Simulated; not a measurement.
# H-GaN-H chair bilayer (AA) in a perpendicular field

What dipole does a perpendicular field induce in the H-GaN-H chair bilayer (AA), and does the gap follow? A positive field points along +c.

Calculated with an electronic-structure code; plane-wave DFT, LDA, built-in PAW, in the first sound run; inputs show where later runs differ.

### 1. Set-up

The cell holds 8 atoms: 4 H, 2 N and 2 Ga. Cell: a = 3.184 Å, b = 3.184 Å, c = 48.387 Å, α = 90.0°, β = 90.0°, γ = 120.0°. Regions: layer 1: H-GaN-H chair, 4 atoms (2 H, 1 N and 1 Ga); layer 2: H-GaN-H chair, 4 atoms (2 H, 1 N and 1 Ga). Vacuum lies along c.

### 2. Relaxing the slab

The starting cell is a guess, so the in-plane lattice and the atoms are relaxed first, with the slab cut off from its images along the normal.

input.yaml

```yaml
crystal:
  lattice:
    - [3.1845, 0.0, 0.0]
    - [-1.59225, 2.7578578984, 0.0]
    - [0.0, 0.0, 48.3866666667]
  atoms:
    - { symbol: H, position: [0.6666666667, 0.3333333333, 0.4102369799] }
    - { symbol: "N", position: [0.6666666667, 0.3333333333, 0.4313171673] }
    - { symbol: Ga, position: [0.3333333333, 0.6666666667, 0.444612841] }
    - { symbol: H, position: [0.3333333333, 0.6666666667, 0.4762331221] }
    - { symbol: H, position: [0.6666666667, 0.3333333333, 0.5237668779] }
    - { symbol: "N", position: [0.6666666667, 0.3333333333, 0.5448470653] }
    - { symbol: Ga, position: [0.3333333333, 0.6666666667, 0.558142739] }
    - { symbol: H, position: [0.3333333333, 0.6666666667, 0.5897630201] }
  periodic: [true, true, false]
kpoints:
  mp_grid: { grid: [12, 12, 1] }
hamiltonian:
  xc: lda
scf:
  occupations: { method: fermi_dirac, width: 0.05 }
  convergence: { dr2_threshold: 1.0e-09 }
relax:
  f_tol: 0.004
  max_steps: 90
  cell: {}
output:
  write_potential: true
  write_density: true
  volumetric_format: npy
```

Launch:

```sh
$ dft run input.yaml --threads 4 --pin off --max-ram 6144MiB --backend cpu --events-out ev --progress --plain --runs-dir out
```

Numbers of over 12 decimals in the logs are rounded to 6 here.

Log:

```text
Warning: relax.cell: scf.convergence.dr2_threshold = 1e-9 eV is looser than the 2.29100643825e-10 eV advised for a relaxation that steers and ends on the stress (1e-10 eV for each atom of the cell: 8, times the square of relax.cell.stress_2d_tol = 0.05 N/m over 18.7 Å (the atoms' height at the walk's start and 5 Å past either face), 2.676e-2 GPa, over a crystal's default 0.05). What an SCF threshold leaves in a stress goes as its square root, and in the free energy as the threshold itself, and one threshold admits the most on a small cell: [figures from the program's tests cut] Set scf.convergence.dr2_threshold to 2.29100643825e-10 eV or tighter. [rest of the remark cut]
Engine: dft, x86_64-unknown-linux-gnu
Pseudopotentials: kind: paw
Pseudopotential: H, paw, valence charge 1, recommended cutoff 420 eV (normal), H.paw
Pseudopotential: N, paw, valence charge 5, recommended cutoff 420 eV (normal), N.paw
Pseudopotential: Ga, paw, valence charge 13, recommended cutoff 420 eV (normal), Ga.paw
Functional definition: SPW92
  exchange = slater_x
  correlation = pw_c
Crystal: 8 atoms, lattice volume = 424.951 Å³
Basis set: ecut = 420 eV, 8381 PW (Γ)
Bands: 28, of which v1, the nominal top of the filled ones, is band 20 counted from 1 (19 counted from 0)
Symmetry: 6 space group operations
Space group: P3m1 (ITA 156), of the structure as read, at distance tolerance 7.5e-5 Å
k-points: 19 of 144 (time reversal used)
Non-local potential: H, projectors of the file, l = 0: 2, l = 1: 1
Non-local potential: N, projectors of the file, l = 0: 2, l = 1: 2, l = 2: 1
Non-local potential: Ga, projectors of the file, l = 0: 2, l = 1: 2, l = 2: 3, l = 3: 1
PAW form: soft (Blöchl's): semilocal exchange-correlation on the pseudo side does not see the compensation charge
PAW frozen core: N, regenerated for the run's functional, and the local potential with it (the file was generated under x = pbe(κ = 0.804, μ = 0.219515), c = pbe(β = 0.066725))
PAW frozen core: Ga, regenerated for the run's functional, and the local potential with it (the file was generated under x = pbe(κ = 0.804, μ = 0.219515), c = pbe(β = 0.066725))
PAW one-centre angular grid: H, 110 points (default); XC on 64 Gauss nodes
PAW one-centre angular grid: N, 110 points (default); XC on 64 Gauss nodes
PAW one-centre angular grid: Ga, 590 points (default); XC on 64 Gauss nodes
Initial density: superposition of atomic densities (neutral atoms: chi_scale 0, normalization atom), corrected by the library's trained network
Initial wavefunctions: pseudopotential atomic-orbital guess
Functional: x = slater, c = lda
SCF iter   1: F=—  HF=-8226.176983 eV  |F-HF|=—  |Δ(HF+E_count)|=         —  Δρ=5.27e-3  dr2=2.49e-1  ethr=1.77e-3  ⟨swp⟩=12.1  Hψ=3749  notcnv=0  defer=17
preconditioner: auto → Resta (q_TF=auto, 1.840 Å⁻¹)  ε∞=1.5  [insulator: Δε(μ)=1.626 eV  Ē_g=15.549 eV  σ=0.050 eV  W_gap=1.00  n_scr=28 (ndim 8)  ℏωp=11.4 eV  f_vac=0.773  D(μ)=0.00/eV (n_scr^D=0)  ε∞_Penn≈1.5  vacuum switching on, ρ_ref=1.8e-2 e/Å³]
SCF iter   2: F=—  HF=-8226.119281 eV  |F-HF|=—  |Δ(HF+E_count)|=   5.77e-2  Δρ=3.79e-3  dr2=8.00e-1  ethr=6.22e-4  ⟨swp⟩=3.8  Hψ=1001  notcnv=0  defer=45  recentre
preconditioner: auto → LDOS  [metal: Δε(μ)=0.048 eV  Ē_g=14.702 eV  σ=0.050 eV  W_gap=0.23  n_scr=28 (ndim 8)  ℏωp=11.4 eV  f_vac=0.774  D(μ)=1.54/eV (n_scr^D=12)  β→1.0]
SCF iter   3: F=—  HF=-8226.130308 eV  |F-HF|=—  |Δ(HF+E_count)|=   1.10e-2  Δρ=2.86e-3  dr2=1.28e-1  ethr=6.22e-4  ⟨swp⟩=3.5  Hψ=909  notcnv=0  defer=43
SCF iter   4: F=—  HF=-8226.099156 eV  |F-HF|=—  |Δ(HF+E_count)|=   3.12e-2  Δρ=1.47e-3  dr2=6.49e-2  ethr=3.20e-4  ⟨swp⟩=3.8  Hψ=959  notcnv=0  defer=38
SCF iter   5: F=—  HF=-8226.089738 eV  |F-HF|=—  |Δ(HF+E_count)|=   9.42e-3  Δρ=5.28e-4  dr2=2.55e-2  ethr=1.62e-4  ⟨swp⟩=2.5  Hψ=666  notcnv=0  defer=38
SCF iter   6: F=—  HF=-8226.087299 eV  |F-HF|=—  |Δ(HF+E_count)|=   2.44e-3  Δρ=2.77e-4  dr2=1.44e-3  ethr=6.38e-5  ⟨swp⟩=3.0  Hψ=858  notcnv=0  defer=39
SCF iter   7: F=—  HF=-8226.087382 eV  |F-HF|=—  |Δ(HF+E_count)|=   8.33e-5  Δρ=2.22e-4  dr2=2.96e-3  ethr=3.61e-6  ⟨swp⟩=3.2  Hψ=893  notcnv=0  defer=39
SCF iter   8: F=—  HF=-8226.087186 eV  |F-HF|=—  |Δ(HF+E_count)|=   1.96e-4  Δρ=8.94e-5  dr2=4.67e-5  ethr=3.61e-6  ⟨swp⟩=1.9  Hψ=565  notcnv=0  defer=39
SCF iter   9: F=—  HF=-8226.087211 eV  |F-HF|=—  |Δ(HF+E_count)|=   2.45e-5  Δρ=1.14e-4  dr2=1.13e-4  ethr=1.17e-7  ⟨swp⟩=2.9  Hψ=1053  notcnv=0  defer=39
SCF iter  10: F=—  HF=-8226.087191 eV  |F-HF|=—  |Δ(HF+E_count)|=   1.96e-5  Δρ=3.42e-5  dr2=1.81e-5  ethr=1.17e-7  ⟨swp⟩=2.3  Hψ=809  notcnv=0  defer=39
SCF iter  11: F=—  HF=-8226.087189 eV  |F-HF|=—  |Δ(HF+E_count)|=   2.47e-6  Δρ=7.40e-6  dr2=3.78e-6  ethr=4.53e-8  ⟨swp⟩=2.1  Hψ=792  notcnv=0  defer=39
SCF iter  12: F=—  HF=-8226.087195 eV  |F-HF|=—  |Δ(HF+E_count)|=   6.18e-6  Δρ=3.16e-6  dr2=3.39e-7  ethr=9.44e-9  ⟨swp⟩=2.3  Hψ=834  notcnv=0  defer=39
SCF iter  13: F=—  HF=-8226.087195 eV  |F-HF|=—  |Δ(HF+E_count)|=   3.31e-9  Δρ=1.59e-6  dr2=5.98e-8  ethr=8.47e-10  ⟨swp⟩=2.5  Hψ=837  notcnv=0  defer=39
SCF iter  14: F=—  HF=-8226.087195 eV  |F-HF|=—  |Δ(HF+E_count)|=   2.00e-9  Δρ=4.88e-7  dr2=2.69e-9  ethr=1.49e-10  ⟨swp⟩=2.6  Hψ=802  notcnv=0  defer=39
SCF iter  15: F=-8226.087195 eV  HF=-8226.087195 eV  |F-HF|=6.91e-11  |Δ(HF+E_count)|=   1.44e-9  Δρ=3.04e-7  dr2=7.05e-10  ethr=2.50e-12  ⟨swp⟩=10.1  Hψ=3496  notcnv=0
SCF 1 converged in 15 iterations: F = -8226.087195 eV  dr2 = 7.05e-10
  greatest PAW one-centre occupation: 0.995 electrons in one spin orbital (limit 2), on the Ga atom at site 2 (counted from 0), in its partial waves of l = 2
relax step   1: F+E_penalty+E_count = -8226.08719485 eV  Δ(F+E_penalty+E_count) = +0.000e0 eV  max|allowed force component| = 5.635e-1 eV/Å  Δτ_max = 0.0000 Å  P = -1.470 N/m  Ω = 424.951 Å³  fix = [c, alpha, beta]  reactions: c -0.000 N/m  (15 SCF iters, accepted)
Crystal: 8 atoms, lattice volume = 413.943 Å³
Basis set: ecut = 420 eV, 8009 PW (Γ)
Initial density: handed on by an earlier stage of this run
Initial wavefunctions: those handed on with the density
iter 1 solved again at ethr=1.58e-3 eV; its pass at ethr=3.10e-3 eV (dr2=6.34e-1 eV) is discarded
SCF iter   1: F=—  HF=-8226.365045 eV  |F-HF|=—  |Δ(HF+E_count)|=         —  Δρ=1.53e-2  dr2=6.68e-1  ethr=1.58e-3  ⟨swp⟩=2.2  Hψ=4120  notcnv=0
preconditioner: auto → Resta (q_TF=auto, 1.848 Å⁻¹)  ε∞=1.6  [insulator: Δε(μ)=0.401 eV  Ē_g=14.888 eV  σ=0.050 eV  W_gap=0.96  n_scr=28 (ndim 8)  ℏωp=11.5 eV  f_vac=0.781  D(μ)=0.02/eV (n_scr^D=0)  ε∞_Penn≈1.6  vacuum switching on, ρ_ref=1.6e-2 e/Å³]
[...]
relax step   5: F+E_penalty+E_count = -8226.21378065 eV  Δ(F+E_penalty+E_count) = -4.822e-3 eV  max|allowed force component| = 3.302e-2 eV/Å  Δτ_max = 0.0736 Å  P = -0.033 N/m  Ω = 414.272 Å³  energy of the carried Pulay correction = +6.183e-3 eV  fix = [c, alpha, beta]  reactions: c -0.000 N/m  (11 SCF iters, accepted)
relax step   6: F+E_penalty+E_count = -8226.21455241 eV  Δ(F+E_penalty+E_count) = -7.718e-4 eV  max|allowed force component| = 1.234e-2 eV/Å  Δτ_max = 0.0206 Å  P = +0.026 N/m  Ω = 413.830 Å³  energy of the carried Pulay correction = +6.443e-3 eV  fix = [c, alpha, beta]  reactions: c +0.000 N/m  (10 SCF iters, accepted)
relax step   7: F+E_penalty+E_count = -8226.21451222 eV  Δ(F+E_penalty+E_count) = +4.019e-5 eV  max|allowed force component| = 4.955e-3 eV/Å  Δτ_max = 0.0120 Å  P = +0.016 N/m  Ω = 414.008 Å³  energy of the carried Pulay correction = +6.338e-3 eV  fix = [c, alpha, beta]  reactions: c +0.000 N/m  (10 SCF iters, accepted)
relax step   8: F+E_penalty+E_count = -8226.21451129 eV  Δ(F+E_penalty+E_count) = +9.367e-7 eV  max|allowed force component| = 7.944e-4 eV/Å  Δτ_max = 0.0017 Å  P = +0.006 N/m  Ω = 414.014 Å³  energy of the carried Pulay correction = +6.335e-3 eV  fix = [c, alpha, beta]  reactions: c +0.000 N/m  (7 SCF iters, accepted)
relax step   9: F+E_penalty+E_count = -8226.20890665 eV  Δ(F+E_penalty+E_count) = +5.605e-3 eV  max|allowed force component| = 1.641e-3 eV/Å  Δτ_max = 0.0000 Å  P = -0.090 N/m  Ω = 414.014 Å³  fix = [c, alpha, beta]  reactions: c -0.000 N/m  stress off target by 9.05e-2 N/m on what of the cell is left free  SCF on the basis re-selected at this cell (its energy is not comparable with the rows above)  (6 SCF iters)
relax step  10: F+E_penalty+E_count = -8226.20907025 eV  Δ(F+E_penalty+E_count) = -1.636e-4 eV  max|allowed force component| = 2.303e-3 eV/Å  Δτ_max = 0.0004 Å  P = -0.024 N/m  Ω = 413.768 Å³  energy of the carried Pulay correction = +1.461e-4 eV  fix = [c, alpha, beta]  reactions: c -0.000 N/m  (7 SCF iters, accepted)
iter 1 solved again at ethr=7.08e-7 eV; its pass at ethr=3.10e-3 eV (dr2=2.83e-4 eV) is discarded
SCF iter   1: F=—  HF=-8226.208922 eV  |F-HF|=—  |Δ(HF+E_count)|=         —  Δρ=2.16e-6  dr2=1.04e-8  ethr=7.08e-7  ⟨swp⟩=5.1  Hψ=5889  notcnv=0
eigensolver tolerance schedule: the retry pair's looser diagonalisation over-reported the residual by 27116.89 of it (diagonalisation noise at an unbounded share of the residual, at the tolerance the schedule requests for it); recorded, not acted on — ethr = c·dr2/N_el stays at c = 1.0e-1
preconditioner: auto → LDOS  [metal: Δε(μ)=0.094 eV  Ē_g=14.899 eV  σ=0.050 eV  W_gap=0.40  n_scr=28 (ndim 8)  ℏωp=11.5 eV  f_vac=0.790  D(μ)=0.21/eV (n_scr^D=4)  β→1.0]
SCF iter   2: F=—  HF=-8226.208926 eV  |F-HF|=—  |Δ(HF+E_count)|=   4.34e-6  Δρ=2.41e-6  dr2=2.64e-8  ethr=2.61e-11  ⟨swp⟩=5.8  Hψ=1891  notcnv=0
SCF iter   3: F=—  HF=-8226.208926 eV  |F-HF|=—  |Δ(HF+E_count)|=   1.07e-8  Δρ=9.54e-7  dr2=2.07e-9  ethr=2.61e-11  ⟨swp⟩=2.0  Hψ=913  notcnv=0
SCF iter   4: F=-8226.208926 eV  HF=-8226.208926 eV  |F-HF|=9.48e-10  |Δ(HF+E_count)|=  3.84e-10  Δρ=5.29e-7  dr2=8.33e-10  ethr=2.50e-12  ⟨swp⟩=16.1  Hψ=4235  notcnv=0
SCF 11 converged in 4 iterations: F = -8226.208926 eV  dr2 = 8.33e-10
relax step  11: F+E_penalty+E_count = -8226.20892640 eV  Δ(F+E_penalty+E_count) = +1.439e-4 eV  max|allowed force component| = 2.357e-3 eV/Å  Δτ_max = 0.0000 Å  P = -0.025 N/m  Ω = 413.768 Å³  fix = [c, alpha, beta]  reactions: c -0.000 N/m  stress off target by 2.53e-2 N/m on what of the cell is left free  SCF on the basis re-selected at this cell (its energy is not comparable with the rows above)  (4 SCF iters)
basis re-selected at this cell: Δ(F+E_penalty+E_count) = +1.439e-4 eV, ΔP = -0.001 N/m vs the last step (what re-selecting the basis moved, of the pressure what is left beyond the Pulay correction that the steps carried, after the strain that the cell walked since its last selection, with what the two solves' SCF thresholds leave and, on support functions, any second-order correction that the steps lacked; it is no m [...]
WARN: The output density's exchange-correlation potential varies sharply where the density is thin. Do not read a vacuum level from v_tot or v_xc, or from such a field of the output density. On a cell that repeats whose density bears no net charge and no dipole along the vacuum's axis use v_es (v_loc + v_h of the components); under efield.dipole_correction with no amplitude use v_es + v_field, which holds any externa [...]
SCF converged after 4 iterations
Free energy (F): -8226.208926 eV
Harris-Foulkes:  -8226.208926 eV  (|F-HF|=9.48e-10)
Internal energy: -8226.207037 eV  (E = F + TS)
E sigma→0 (E₀):  -8226.207982 eV
Entropy (-TS):   -0.001890 eV (-0.236 meV/atom)
Fermi energy:    -4.486985 eV
--- Per-component energies (eV) ---
  E_band       = -597.373591
  E_kinetic    = 548.246587
  E_local      = -162681.102511  (includes V_loc(G=0)·N_el)
  E_nonlocal   = 957.827646
  E_hartree    = 80883.922492
  E_xc         = -289.976332
  E_vxc        = -313.018961  (∫ρ·V_xc dr)
  E_paw        = -4068.087720  (= ΣΔE_a)
  E_vpaw       = -877.162978  (= ΣTr[D̂ρ^β])
  E_aug_tail   = -0.004645  (compensation charges beyond the density's cutoff)
  E_ewald      = 76419.350398
  E_core_change = 3.617048  (= ΣΔE_core)
  E_smearing   = -0.001890  (= −TS)
  E_closure    = 0.000000  (closes the sum)
  Σ components = -8226.208926   (vs F -8226.208926, Δ=0.00e0)
--- Forces (eV/Å), atoms counted from 1 ---
  atom   1  H      0.00000000    -0.00000000    -0.00051792
  atom   2  N     -0.00000000     0.00000000     0.00237446
  atom   3  Ga     0.00000000    -0.00000000    -0.00200245
  atom   4  H      0.00000000     0.00000000     0.00000347
  atom   5  H      0.00000000    -0.00000000    -0.00011483
  atom   6  N     -0.00000000     0.00000000     0.00158720
  atom   7  Ga     0.00000000    -0.00000000    -0.00032584
  atom   8  H      0.00000000     0.00000000    -0.00086357
  max |Σ_I F_I| component: 1.41e-4 eV/Å
--- 2D stress c σ (N/m, compression-positive) ---
       -0.025289      -0.000000      -0.000000
        0.000000      -0.025289      -0.000000
       -0.000000      -0.000000      -0.000000
  P = ½ c Tr σ = -0.0253 N/m
--- Band table (eV; the first three rows and the last of 19) ---
  k-point 0: bands = [... 16 lower, -7.4724, -6.1610, -4.5663, -4.5663, -4.4723, -3.1603, -2.7613, -2.2605, ... 4 higher]
  k-point 1: bands = [... 16 lower, -7.5747, -6.1228, -5.0176, -4.6688, -4.2647, -2.9860, -2.5751, -2.0559, ... 4 higher]
  k-point 2: bands = [... 16 lower, -7.8429, -6.2718, -5.7430, -4.9371, -3.8279, -2.5360, -2.1012, -1.5220, ... 4 higher]
  k-point 18: bands = [... 16 lower, -9.1714, -8.1272, -7.9833, -4.9729, -1.2197, -0.2736, 0.9867, 1.4943, ... 4 higher]
  the weakly bound empty levels are not read free of the cell's end (no_gap_told)
--- Relaxed structure (9 steps of the walk, 8 accepted, 2 SCFs on fresh bases) ---
  F+E_penalty+E_count = -8226.20892640 eV   max|allowed force component| = 2.357e-3 eV/Å   (the final SCF, on the basis selected at the relaxed cell)
  cell:  # Å, volume = 413.7677 Å³
    - [3.142318, -1.5610456138838036e-18, 0]
    - [-1.571159, 2.721327, 0]
    - [0, 0, 48.3866666667]
  atoms:
    - { symbol: H, position: [0.666667, 0.333333, 0.418107] }
    - { symbol: N, position: [0.666667, 0.333333, 0.439334] }
    - { symbol: Ga, position: [0.333333, 0.666667, 0.454041] }
    - { symbol: H, position: [0.333333, 0.666667, 0.486005] }
    - { symbol: H, position: [0.666667, 0.333333, 0.514113] }
    - { symbol: N, position: [0.666667, 0.333333, 0.535367] }
    - { symbol: Ga, position: [0.333333, 0.666667, 0.550074] }
    - { symbol: H, position: [0.333333, 0.666667, 0.581878] }
```

The job ended after 47 s (4 threads of Intel Xeon Platinum 8488C (Sapphire Rapids), shared host; peak memory 0.8 GiB; 3 min of CPU time).

Relaxation path:

```csv
step,energy less that of the first step (eV),largest force component (eV/Å),volume (Å³)
1,0.0000,0.5635,424.95
2,-0.0990,0.1449,413.94
3,-0.1218,0.1516,412.68
4,-0.1200,0.0671,413.61
5,-0.1266,0.0330,414.27
6,-0.1274,0.0123,413.83
7,-0.1273,0.0050,414.01
8,-0.1273,0.0008,414.01
9*,-0.1217,0.0016,414.01
10,-0.1219,0.0023,413.77
11*,-0.1217,0.0024,413.77
```

Relaxation steps marked * repeat the geometry before them on a plane-wave basis chosen anew for their cell, so energy and pressure can jump there. Relaxation step 4 was tried and not accepted.

The run keeps the 6 symmetry operations that it works with, so distortions that break them were not tested.

```csv
cell as run,before,after,change
a (Å),3.184,3.142,-1.3 %
b (Å),3.184,3.142,-1.3 %
```

The atoms that moved most (Å, along periodic axes as changes of fractional coordinates times the final cell, across vacuum about the mean position):

```csv
atom,dx,dy,dz,length
H4,0.000,0.000,0.473,0.473
H5,0.000,0.000,-0.467,0.467
N6,0.000,0.000,-0.459,0.459
Ga3,0.000,0.000,0.456,0.456
Ga7,0.000,0.000,-0.390,0.390
N2,0.000,0.000,0.388,0.388
H8,0.000,0.000,-0.382,0.382
H1,0.000,0.000,0.381,0.381
```

Numbers from this step:

| Item | Value |
| --- | --- |
| energy at zero smearing | -8226.2080 eV |

The lattice constant a goes from 3.184 to 3.142 Å.

(Part 1 of 3 ends here.)

[Logs are printed without paths, hosts, clocks, repeated set-up lines and the standing remarks that a program may print on its own settings, such as how far it seeks lower states.]

[Hosts, paths, dates, database ids (printed as entryN), source tags and the programs' standing remarks are cut or masked in the printed files.]

[Maps of the electrostatic potential energy from the program leave out the sawtooth potential of an applied field or a dipole correction, so their vacuum need not be flat; planar profiles and work functions include it.]
